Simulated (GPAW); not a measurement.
**Na/Rh(110): work function by functional and basis**

How far do functional and basis move the work function of Na/Rh(110)?

Calculated with GPAW 26.7.0; GPAW, PAW setups; slab in vacuum, relaxation, in the first sound run; inputs show where later runs differ.

Report form: the programs' logs are mostly left out.

### 1. The starting structure

The cell holds 6 atoms: 5 Rh and 1 Na. Cell: a = 3.800 Å, b = 2.687 Å, c = 23.620 Å, α = 90.0°, β = 90.0°, γ = 90.0°. Vacuum lies along c.

### 2. Relaxation

Forces are removed first; all later runs use this geometry. The lowest 3 atoms are held at bulk positions and keep their forces.

Input file run.py:

```python
import json
import numpy as np
from ase import Atoms
from ase.constraints import FixAtoms
from ase.optimize import BFGS
from gpaw import GPAW, PW

slab = Atoms(
    ['Rh', 'Rh', 'Rh', 'Rh', 'Rh', 'Na'],
    positions=[
        [0.00000, 0.00000, 8.00000],
        [1.90000, 1.34350, 9.34350],
        [0.00000, 0.00000, 10.68701],
        [1.90000, 1.34350, 12.03051],
        [0.00000, 0.00000, 13.37401],
        [1.90000, 1.34350, 15.61984]],
    cell=[[3.8, 0.0, 0.0], [0.0, 2.68701, 0.0], [0.0, 0.0, 23.61984]],
    pbc=[True, True, False])

slab.calc = GPAW(mode=PW(400), xc='PBE', kpts={'size': (8, 12, 1), 'gamma': True},
                 occupations={'name': 'fermi-dirac', 'width': 0.1}, nbands='160%',
                 convergence={'density': 1e-05}, maxiter=200,
                 poissonsolver={'dipolelayer': 'xy'},
                 symmetry={'tolerance': 1e-3, 'extra_ids': [1, 1, 1, 0, 0, 0]}, txt='slab.txt')
result = {}
slab.set_constraint(FixAtoms([0, 1, 2]))
path = []
opt = BFGS(slab, maxstep=0.2)
opt.attach(lambda: path.append((slab.get_potential_energy(), slab.positions.tolist(), slab.get_forces().tolist())))
result['relaxed'] = bool(opt.run(fmax=0.03, steps=40))
result['path'] = path
energy = slab.get_potential_energy()
fermi = slab.calc.get_fermi_level()
v = slab.calc.get_electrostatic_potential().mean((0, 1)) - fermi
n = slab.calc.get_pseudo_density().mean((0, 1))
L = slab.cell[2, 2]
z = np.arange(len(v)) * L / len(v)
low, high = slab.positions[:, 2].min(), slab.positions[:, 2].max()
below, above = np.interp([low - 5.8, high + 5.8], z, v)
slopes = [np.interp(x, z, np.gradient(v, z)) for x in (low - 5.8, high + 5.8)]
eps = np.array([[slab.calc.get_eigenvalues(k, s) for k in range(len(slab.calc.get_ibz_k_points()))]
                for s in range(slab.calc.get_number_of_spins())]) - fermi
top, bottom = eps[eps < 0].max(), eps[eps > 0].min()
dipole = slab.get_dipole_moment()[2]
print(f'energy {energy:.4f} eV, Fermi level {fermi:.4f} eV, dipole {dipole:.5f} e A')
print(f'potential 5.8 A off the faces, from the Fermi level: lower {below:.4f} eV, upper {above:.4f} eV')
print(f'slope of the potential there: lower {slopes[0]:.5f}, upper {slopes[1]:.5f} eV/A')
print(f'nearest levels on the mesh: {top:.4f} and {bottom:.4f} eV')
print('magnetic moment', round(slab.get_magnetic_moment(), 3))
result.update(energy=energy, fermi=fermi, dipole=dipole, below=below, above=above, slopes=slopes, edges=[top, bottom],
              z=z.tolist(), v=v.tolist(), n=n.tolist(), positions=slab.positions.tolist(),
              forces=slab.get_forces(apply_constraint=False).tolist(), moments=slab.get_magnetic_moments().tolist())
json.dump(result, open('result.json', 'w'))
```

Command:

```console
OMP_NUM_THREADS=1 OPENBLAS_NUM_THREADS=1 python run.py
```

Wall time 66 min (1 thread of Arm Neoverse V2, shared host); peak memory 0.39 GiB.

Step by step:

| step | energy less that of the first step (eV) | largest force (eV/Å) |
| --- | --- | --- |
| 1 | 0.0000 | 0.9599 |
| 2 | -0.0162 | 0.8450 |
| 3 | -0.0967 | 0.3954 |
| 4 | -0.1034 | 0.3625 |
| 5 | -0.1135 | 0.3113 |
| 6 | -0.1226 | 0.3317 |
| 7 | -0.1291 | 0.2310 |
| 8 | -0.1320 | 0.2386 |
| 9 | -0.1339 | 0.2685 |
| 10 | -0.1380 | 0.2766 |
| 11 | -0.1450 | 0.2217 |
| 12 | -0.1517 | 0.1465 |
| 13 | -0.1543 | 0.0391 |
| 14 | -0.1545 | 0.0043 |

The atoms that moved most (Å):

| atom | dx | dy | dz | length |
| --- | --- | --- | --- | --- |
| Na6 | 0.000 | 0.000 | -0.334 | 0.334 |
| Rh4 | 0.000 | 0.000 | 0.113 | 0.113 |
| Rh5 | 0.000 | 0.000 | -0.005 | 0.005 |

Final coordinates:

```xyz
6
Lattice="3.8000 0.0000 0.0000 0.0000 2.6870 0.0000 0.0000 0.0000 23.6198" Properties=species:S:1:pos:R:3
Rh    0.0000    0.0000    8.0000
Rh    1.9000    1.3435    9.3435
Rh    0.0000    0.0000   10.6870
Rh    1.9000    1.3435   12.1438
Rh    0.0000    0.0000   13.3685
Na    1.9000    1.3435   15.2858
```

Numbers from this step:

```yaml
dipole_along_the_normal: 0.1169 e·Å
levels_nearest_the_fermi_level_on_the_mesh: -0.003217, 5.08e-4 eV from the Fermi level
upper_work_function: 2.645 eV
lower_work_function: 4.715 eV
```

The electrostatic potential energy of an electron (without an applied field's), less the Fermi level, planar mean oscillates, so the rows of the table below give means over windows of 1 Å about each position, cut where the curve ends. Its maxima inside the range that stand out by 2 % of the span (Å: eV): 2.4: 4.72, 8.6: -7.78, 10.0: -8.18, 11.4: -6.35, 12.8: -10.1, 14.4: 0.0439. Its minima: 8.0: -14.5, 9.4: -15.4, 10.7: -15.2, 12.1: -15.6, 13.3: -15.1, 15.3: -4.14.

The electrostatic potential energy of an electron (without an applied field's), less the Fermi level, planar mean by z; means over each step:

z (Å), electrostatic potential energy of an electron (without an applied field's), less the Fermi level, planar mean (eV) and a bar from the least value:
```
        0        4.3 #############################
        1        4.7 ##############################
        2        4.7 ##############################
        3        4.7 ##############################
        4        4.7 ##############################
        5        4.7 ##############################
        6        4.4 ##############################
        7        1.1 ########################
        8      -11.5 ##
        9      -11.5 ##
       10      -10.7 ###
       11      -11.0 ###
       12      -12.4 
       13      -12.5 
       14       -4.9 #############
       15       -2.4 ##################
       16       -0.9 ####################
       17        1.9 #########################
       18        2.5 ##########################
       19        2.6 ##########################
       20        2.6 ##########################
       21        2.6 ##########################
       22        2.6 ##########################
       23        2.7 ###########################
```

The pseudo valence density, planar mean oscillates, so the rows of the table below give means over windows of 1 Å about each position, cut where the curve ends. Its maxima inside the range that stand out by 2 % of the span (Å: e/Å³): 8.0: 1.64, 9.3: 1.65, 10.8: 1.63, 12.2: 1.63, 13.3: 1.62, 15.2: 0.808. Its minima: 8.6: 0.619, 9.9: 0.647, 11.4: 0.526, 12.7: 0.781, 14.6: 0.149.

The pseudo valence density, planar mean by z; means over each step:

| z (Å) | pseudo valence density, planar mean (e/Å³) |
| --- | --- |
| 4 | 6.7e-5 |
| 5 | 7.9e-4 |
| 6 | 0.0101 |
| 7 | 0.180 |
| 8 | 1.16 |
| 9 | 1.10 |
| 10 | 0.941 |
| 11 | 1.07 |
| 12 | 1.19 |
| 13 | 1.15 |
| 14 | 0.556 |
| 15 | 0.494 |
| 16 | 0.172 |
| 17 | 0.00995 |
| 18 | 0.00235 |
| 19 | 4.5e-4 |
| 20 | 7.9e-5 |

The relaxation lowered the energy of the cell by 0.154 eV (energies extrapolated to zero smearing; the optimiser's log prints free energies). The largest force left on a free atom is 0.0043 eV/Å.

### 3. The slab's potential

With the geometry fixed, the planar mean of the potential gives the vacuum level on each side.

This step: GPAW, PAW setups; slab in vacuum (GPAW 26.7.0).

Changes to run.py since step 2:

```diff
@@ -3,4 +3,2 @@
 from ase import Atoms
-from ase.constraints import FixAtoms
-from ase.optimize import BFGS
 from gpaw import GPAW, PW
@@ -13,5 +11,5 @@
         [0.00000, 0.00000, 10.68701],
-        [1.90000, 1.34350, 12.03051],
-        [0.00000, 0.00000, 13.37401],
-        [1.90000, 1.34350, 15.61984]],
+        [1.90000, 1.34350, 12.14380],
+        [0.00000, -0.00000, 13.36855],
+        [1.90000, 1.34350, 15.28575]],
     cell=[[3.8, 0.0, 0.0], [0.0, 2.68701, 0.0], [0.0, 0.0, 23.61984]],
@@ -23,10 +21,4 @@
                  poissonsolver={'dipolelayer': 'xy'},
-                 symmetry={'tolerance': 1e-3, 'extra_ids': [1, 1, 1, 0, 0, 0]}, txt='slab.txt')
+                 symmetry={'tolerance': 1e-3}, txt='slab.txt')
 result = {}
-slab.set_constraint(FixAtoms([0, 1, 2]))
-path = []
-opt = BFGS(slab, maxstep=0.2)
-opt.attach(lambda: path.append((slab.get_potential_energy(), slab.positions.tolist(), slab.get_forces().tolist())))
-result['relaxed'] = bool(opt.run(fmax=0.03, steps=40))
-result['path'] = path
 energy = slab.get_potential_energy()
```

It took 5.8 min on 1 thread; peak memory 0.38 GiB.

This step gave:

```
levels nearest the Fermi level on the mesh : -0.003193, 5.19e-4 eV from the Fermi level
```

The electrostatic potential energy of an electron (without an applied field's), less the Fermi level, planar mean oscillates, so the rows of the table below give means over windows of 1 Å about each position, cut where the curve ends. Its maxima inside the range that stand out by 2 % of the span (Å: eV): 2.4: 4.72, 8.6: -7.78, 10.0: -8.18, 11.4: -6.35, 12.8: -10.1, 14.4: 0.0436. Its minima: 8.0: -14.5, 9.4: -15.4, 10.7: -15.2, 12.1: -15.6, 13.3: -15.1, 15.3: -4.14.

The electrostatic potential energy of an electron (without an applied field's), less the Fermi level, planar mean by z; means over each step:

z (Å), electrostatic potential energy of an electron (without an applied field's), less the Fermi level, planar mean (eV) and a bar from the least value:
```
        0        4.3 #############################
        1        4.7 ##############################
        2        4.7 ##############################
        3        4.7 ##############################
        4        4.7 ##############################
        5        4.7 ##############################
        6        4.4 ##############################
        7        1.1 ########################
        8      -11.5 ##
        9      -11.5 ##
       10      -10.7 ###
       11      -11.0 ###
       12      -12.4 
       13      -12.5 
       14       -4.9 #############
       15       -2.4 ##################
       16       -0.9 ####################
       17        1.9 #########################
       18        2.5 ##########################
       19        2.6 ##########################
       20        2.6 ##########################
       21        2.6 ##########################
       22        2.6 ##########################
       23        2.7 ###########################
```

Table of pseudo valence density, planar mean by z:

| z (Å) | pseudo valence density, planar mean (e/Å³) |
| --- | --- |
| 0.00 | 0 |
| 0.63 | 0 |
| 1.27 | 0 |
| 1.90 | 0 |
| 2.53 | 0 |
| 3.16 | 6.6e-6 |
| 3.80 | 3.0e-5 |
| 4.43 | 1.4e-4 |
| 5.06 | 6.9e-4 |
| 5.69 | 0.00336 |
| 6.33 | 0.0172 |
| 6.96 | 0.103 |
| 7.59 | 0.728 |
| 8.22 | 1.31 |
| 8.86 | 0.740 |
| 9.49 | 1.51 |
| 10.12 | 0.652 |
| 10.76 | 1.63 |
| 11.39 | 0.526 |
| 12.02 | 1.56 |
| 12.65 | 0.781 |
| 13.29 | 1.62 |
| 13.92 | 0.477 |
| 14.55 | 0.149 |
| 15.18 | 0.808 |
| 15.82 | 0.172 |
| 16.45 | 0.0193 |
| 17.08 | 0.00824 |
| 17.71 | 0.00334 |
| 18.35 | 0.00120 |
| 18.98 | 4.1e-4 |
| 19.61 | 1.3e-4 |
| 20.25 | 4.3e-5 |
| 20.88 | 1.4e-5 |
| 21.51 | 4.4e-6 |
| 22.14 | 0 |
| 22.78 | 0 |
| 23.41 | 0 |

Force by atom:

| atom | x (eV/Å) | y (eV/Å) | z (eV/Å) | size |
| --- | --- | --- | --- | --- |
| Rh1 | 0.000 | 0.000 | 0.783 | 0.783 |
| Rh2 | 0.000 | 0.000 | -0.620 | 0.620 |
| Rh3 | 0.000 | 0.000 | -0.165 | 0.165 |
| Rh4 | 0.000 | 0.000 | 0.003 | 0.003 |
| Rh5 | 0.000 | 0.000 | 0.000 | 0.000 |
| Na6 | 0.000 | 0.000 | 0.001 | 0.001 |

The potential is flat to 8.9e-4 eV/Å where it is read, so the vacuum is wide enough.

### 4. Self-consistent run: xc = "vdW-DF2"

The same geometry under vdW-DF2, to see how far the functional moves the levels against the vacuum (the van der Waals functionals take revPBE setups).

Changes to run.py since step 3:

```diff
@@ -17,3 +17,3 @@
 
-slab.calc = GPAW(mode=PW(400), xc='PBE', kpts={'size': (8, 12, 1), 'gamma': True},
+slab.calc = GPAW(mode=PW(400), xc='vdW-DF2', kpts={'size': (8, 12, 1), 'gamma': True},
                  occupations={'name': 'fermi-dirac', 'width': 0.1}, nbands='160%',
```

It took 6.4 min on 1 thread; peak memory 0.53 GiB.

Numbers from this step:

```
dipole along the normal                    : 0.1254 e·Å
levels nearest the Fermi level on the mesh : -0.01224, 0.009668 eV from the Fermi level
upper work function                        : 2.908 eV
lower work function                        : 5.130 eV
```

The electrostatic potential energy of an electron (without an applied field's), less the Fermi level, planar mean oscillates, so the rows of the table below give means over windows of 1 Å about each position, cut where the curve ends. Its maxima inside the range that stand out by 2 % of the span (Å: eV): 2.0: 5.13, 8.6: -7.95, 10.0: -8.37, 11.4: -6.57, 12.8: -10.2, 14.4: -0.112. Its minima: 8.0: -14.6, 9.4: -15.6, 10.7: -15.4, 12.1: -15.7, 13.3: -15.1, 15.3: -4.18.

Electrostatic potential energy of an electron (without an applied field's), less the Fermi level, planar mean against z; means over each step:

| z (Å) | electrostatic potential energy of an electron (without an applied field's), less the Fermi level, planar mean (eV) |
| --- | --- |
| 0 | 4.71 |
| 1 | 5.13 |
| 2 | 5.13 |
| 3 | 5.13 |
| 4 | 5.13 |
| 5 | 5.10 |
| 6 | 4.79 |
| 7 | 1.19 |
| 8 | -11.5 |
| 9 | -11.7 |
| 10 | -10.9 |
| 11 | -11.2 |
| 12 | -12.6 |
| 13 | -12.6 |
| 14 | -5.02 |
| 15 | -2.51 |
| 16 | -0.782 |
| 17 | 2.04 |
| 18 | 2.72 |
| 19 | 2.87 |
| 20 | 2.90 |
| 21 | 2.91 |
| 22 | 2.91 |
| 23 | 3.01 |

The pseudo valence density, planar mean oscillates, so the rows of the table below give means over windows of 1 Å about each position, cut where the curve ends. Its maxima inside the range that stand out by 2 % of the span (Å: e/Å³): 8.0: 1.64, 9.3: 1.65, 10.8: 1.64, 12.2: 1.63, 13.3: 1.63, 15.2: 0.808. Its minima: 8.6: 0.617, 9.9: 0.645, 11.4: 0.524, 12.7: 0.779, 14.6: 0.148.

Pseudo valence density, planar mean against z; means over each step:

| z (Å) | pseudo valence density, planar mean (e/Å³) |
| --- | --- |
| 4 | 9.7e-5 |
| 5 | 0.00102 |
| 6 | 0.0111 |
| 7 | 0.179 |
| 8 | 1.16 |
| 9 | 1.10 |
| 10 | 0.941 |
| 11 | 1.07 |
| 12 | 1.19 |
| 13 | 1.15 |
| 14 | 0.555 |
| 15 | 0.494 |
| 16 | 0.173 |
| 17 | 0.0101 |
| 18 | 0.00252 |
| 19 | 5.6e-4 |
| 20 | 1.1e-4 |

Force by atom:

| atom | x (eV/Å) | y (eV/Å) | z (eV/Å) | size |
| --- | --- | --- | --- | --- |
| Rh1 | 0.00 | 0.00 | -0.61 | 0.61 |
| Rh2 | 0.00 | 0.00 | -1.01 | 1.01 |
| Rh3 | 0.00 | 0.00 | -0.11 | 0.11 |
| Rh4 | 0.00 | 0.00 | 0.25 | 0.25 |
| Rh5 | 0.00 | 0.00 | 1.32 | 1.32 |
| Na6 | 0.00 | 0.00 | 0.17 | 0.17 |

The upper face's work function is 2.908 eV, against 2.645 eV in the first plane-wave PBE run at this geometry.

### 5. OptPBE vdW: xc = "optPBE-vdW"

The same geometry under optPBE-vdW, to see how far the functional moves the levels against the vacuum (the van der Waals functionals take revPBE setups).

Changes to run.py since step 4:

```diff
@@ -17,3 +17,3 @@
 
-slab.calc = GPAW(mode=PW(400), xc='vdW-DF2', kpts={'size': (8, 12, 1), 'gamma': True},
+slab.calc = GPAW(mode=PW(400), xc='optPBE-vdW', kpts={'size': (8, 12, 1), 'gamma': True},
                  occupations={'name': 'fermi-dirac', 'width': 0.1}, nbands='160%',
```

Run time: 6.3 min. Hardware: 1 thread; peak memory 0.52 GiB.

This step gave:

```yaml
dipole_along_the_normal: 0.1194 e·Å
levels_nearest_the_fermi_level_on_the_mesh: -0.007810, 0.006972 eV from the Fermi level
upper_work_function: 2.802 eV
lower_work_function: 4.919 eV
```

The upper face's work function is 2.802 eV, against 2.645 eV in the first plane-wave PBE run at this geometry.

### 6. Self-consistent run: xc = "revPBE"

The same geometry under revPBE, to see how far the functional moves the levels against the vacuum.

Changes to run.py since step 5:

```diff
@@ -17,3 +17,3 @@
 
-slab.calc = GPAW(mode=PW(400), xc='optPBE-vdW', kpts={'size': (8, 12, 1), 'gamma': True},
+slab.calc = GPAW(mode=PW(400), xc='revPBE', kpts={'size': (8, 12, 1), 'gamma': True},
                  occupations={'name': 'fermi-dirac', 'width': 0.1}, nbands='160%',
```

Elapsed: 6.1 min, on 1 thread; peak memory 0.38 GiB.

This step gave:

```yaml
dipole_along_the_normal: 0.1122 e·Å
levels_nearest_the_fermi_level_on_the_mesh: -0.002815, 0.001158 eV from the Fermi level
upper_work_function: 2.569 eV
lower_work_function: 4.557 eV
```

The upper face's work function is 2.569 eV, against 2.645 eV in the first plane-wave PBE run at this geometry.

### 7. Self-consistent run: xc = "LDA"

The same geometry under LDA, to see how far the functional moves the levels against the vacuum.

Changes to run.py since step 6:

```diff
@@ -17,3 +17,3 @@
 
-slab.calc = GPAW(mode=PW(400), xc='revPBE', kpts={'size': (8, 12, 1), 'gamma': True},
+slab.calc = GPAW(mode=PW(400), xc='LDA', kpts={'size': (8, 12, 1), 'gamma': True},
                  occupations={'name': 'fermi-dirac', 'width': 0.1}, nbands='160%',
```

The job ended after 6 min (1 thread; peak memory 0.38 GiB).

Numbers from this step:

- dipole along the normal: 0.1318 e·Å
- levels nearest the Fermi level on the mesh: -0.003759, 2.92e-4 eV from the Fermi level
- upper work function: 2.757 eV
- lower work function: 5.093 eV

The electrostatic potential energy of an electron (without an applied field's), less the Fermi level, planar mean oscillates, so the rows of the table below give means over windows of 1 Å about each position, cut where the curve ends. Its maxima inside the range that stand out by 2 % of the span (Å: eV): 2.4: 5.09, 8.6: -7.45, 10.0: -7.86, 11.4: -6.01, 12.8: -9.74, 14.4: 0.401. Its minima: 8.0: -14.3, 9.4: -15.2, 10.7: -15.0, 12.1: -15.3, 13.3: -14.8, 15.3: -3.86.

Electrostatic potential energy of an electron (without an applied field's), less the Fermi level, planar mean against z; means over each step:

| z (Å) | electrostatic potential energy of an electron (without an applied field's), less the Fermi level, planar mean (eV) |
| --- | --- |
| 0 | 4.66 |
| 1 | 5.09 |
| 2 | 5.09 |
| 3 | 5.09 |
| 4 | 5.09 |
| 5 | 5.07 |
| 6 | 4.83 |
| 7 | 1.42 |
| 8 | -11.2 |
| 9 | -11.2 |
| 10 | -10.4 |
| 11 | -10.7 |
| 12 | -12.1 |
| 13 | -12.2 |
| 14 | -4.55 |
| 15 | -2.11 |
| 16 | -0.629 |
| 17 | 2.02 |
| 18 | 2.62 |
| 19 | 2.73 |
| 20 | 2.75 |
| 21 | 2.76 |
| 22 | 2.76 |
| 23 | 2.86 |

The upper face's work function is 2.757 eV, against 2.645 eV in the first plane-wave PBE run at this geometry.

### 8. Self-consistent run: xc = "RPBE"

The same geometry under RPBE, to see how far the functional moves the levels against the vacuum.

Changes to run.py since step 7:

```diff
@@ -17,3 +17,3 @@
 
-slab.calc = GPAW(mode=PW(400), xc='LDA', kpts={'size': (8, 12, 1), 'gamma': True},
+slab.calc = GPAW(mode=PW(400), xc='RPBE', kpts={'size': (8, 12, 1), 'gamma': True},
                  occupations={'name': 'fermi-dirac', 'width': 0.1}, nbands='160%',
```

Elapsed: 6.1 min, on 1 thread; peak memory 0.38 GiB.

This step gave:

```
dipole along the normal                    : 0.1108 e·Å
levels nearest the Fermi level on the mesh : -0.002103, 0.002092 eV from the Fermi level
upper work function                        : 2.574 eV
lower work function                        : 4.537 eV
```

The upper face's work function is 2.574 eV, against 2.645 eV in the first plane-wave PBE run at this geometry.

### 9. Real-space grid: mode = "fd"

A real-space grid is a second complete basis, so it checks the plane-wave result.

Changes to run.py since step 8:

```diff
@@ -3,3 +3,3 @@
 from ase import Atoms
-from gpaw import GPAW, PW
+from gpaw import GPAW
 
@@ -17,3 +17,3 @@
 
-slab.calc = GPAW(mode=PW(400), xc='RPBE', kpts={'size': (8, 12, 1), 'gamma': True},
+slab.calc = GPAW(mode='fd', h=0.18, xc='PBE', kpts={'size': (8, 12, 1), 'gamma': True},
                  occupations={'name': 'fermi-dirac', 'width': 0.1}, nbands='160%',
```

It took 35 min on 1 thread; peak memory 2.2 GiB.

Numbers from this step:

- dipole along the normal: 0.1168 e·Å
- levels nearest the Fermi level on the mesh: -4.71e-4, 0.01248 eV from the Fermi level
- upper work function: 2.643 eV
- lower work function: 4.715 eV

The upper face's work function is 2.643 eV, against 2.645 eV in the first plane-wave PBE run at this geometry.

(Part 1 of 2 ends here.)

[Logs are printed without paths, hosts, clocks, repeated set-up lines and the standing remarks that a program may print on its own settings, such as how far it seeks lower states.]

[Hosts, paths, dates, database ids (printed as entryN), source tags and the programs' standing remarks are cut or masked in the printed files.]
